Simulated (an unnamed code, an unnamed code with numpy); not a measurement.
## AlGa7N8 (alloy, x = 0.875, one random ordering in a cell of 16 atoms, cell built by hand): Seebeck coefficient, 600 K against p-type doping, fitted and tested on a withheld row

The structure was built from a prototype and need not be the compound's stable phase.

System: AlGa7N8 (alloy, x = 0.875, one random ordering in a cell of 16 atoms, cell built by hand), 7 Ga, 1 Al and 8 N in the cell, space group F-43m. Cell as run: a = 6.338, b = 6.338, c = 6.338 Å, angles 60.0, 60.0, 60.0°, 16 atoms.

Method: DFT r2SCAN, scalar-relativistic, plane waves, PAW; PAW set soft_1 (unnamed code). Settings shared by all rows: cutoff 600 eV. The valence top is 3-fold degenerate, so holes have several branches whose masses depend on direction. Spin–orbit coupling, left out here, would split a branch off, which lowers the hole density of states and the p-type Seebeck coefficient. Semilocal functionals usually give gaps that are too small, and light masses that are too light along with them. Spin–orbit coupling is left out, which can shift and split bands of the heavier elements.

Boltzmann transport in rigid bands with a constant relaxation time, without phonon drag. Mean of the diagonal.

Computed values, one withheld:

```
p-type doping (cm⁻³)  Seebeck coefficient, 600 K (μV/K)
            1.000e17                              937.7
            1.000e18                              739.3
            3.000e18                                  ?
            1.000e19                              540.9
            3.000e19                              446.4
            1.000e20                              343.2
            3.000e20                              250.1
            1.000e21                              152.9
```

Q: What Seebeck coefficient, 600 K should the row at p-type doping = 3.000e18 cm⁻³ hold? Fit a suitable law to the other rows.

**Law.** For a non-degenerate semiconductor the Seebeck coefficient moves by (k/e) ln 10 = 198 μV/K for each decade of carriers, a straight line in log10 n. Only rows with |S| over 200 μV/K (a picked bound, near the onset of degeneracy) and past any maximum of |S| are used. In symbols, S = c0 + c1 log10 n, with Seebeck coefficient, 600 K in μV/K.

**Fit.** Least squares on 6 rows: the means are 18.9923 for log10 n and 542.933 for the value; the sums about the means are Sxx = 8.40871 and Sxy = -1664.19. So c1 = Sxy/Sxx = -197.913 and c0 = 542.933 − c1 × 18.9923 = 4301.77.

```
p-type doping (cm⁻³)  log10 n  computed     fit  computed − fit
            1.000e17       17     937.7  937.25            0.45
            1.000e18       18     739.3  739.34           -0.04
            1.000e19       19     540.9  541.42           -0.52
            3.000e19   19.477     446.4  447.02           -0.62
            1.000e20       20     343.2  343.51           -0.31
            3.000e20   20.477     250.1  249.11            0.99
```

The slope is -198 μV/K a decade, 100 % of the non-degenerate 198.

**Prediction.** At p-type doping = 3.000e18 cm⁻³, log10 n = 18.477, so the law predicts 644.93 μV/K. The computed value is 644.6 μV/K, 0.33 below the prediction (0.1 % of it). The row lies between fitted rows, so this is an interpolation. The miss is smaller than the rms residual of the fit, 0.57.

Wall times in the study that this comes from, which may hold more runs than are used here (unnamed code, r2SCAN, AlGa7N8, 16 atoms, cutoff 600 eV), all on 4 threads of Intel Xeon at 2.50GHz (Skylake/Cascade Lake), shared host:

| run | k-mesh | dense mesh | runs | wall time |
| --- | --- | --- | --- | --- |
| SCF | 4×4×4 | – | 1 | 55 s |
| cell relaxation | 6×6×6 | – | 2 | 2.6 to 5.4 min each |
| SCF, dense-mesh levels and bands, from a saved state | 6×6×6 | 8×8×8 | 1 | 2.5 min |
| SCF and states at listed k-points, from a saved state | 6×6×6 | – | 1 | 3.4 min |

Each time is that of one step. Some steps read the files of earlier runs, which need not all be listed here.

[Launcher and loader lines and one remark on files are left out of these logs.]

[Logs are printed without paths, hosts, clocks, repeated set-up lines and the standing remarks that a program may print on its own settings, such as how far it seeks lower states.]

[Hosts, paths, dates, database ids (printed as entryN), source tags and the programs' standing remarks are cut or masked in the printed files.]
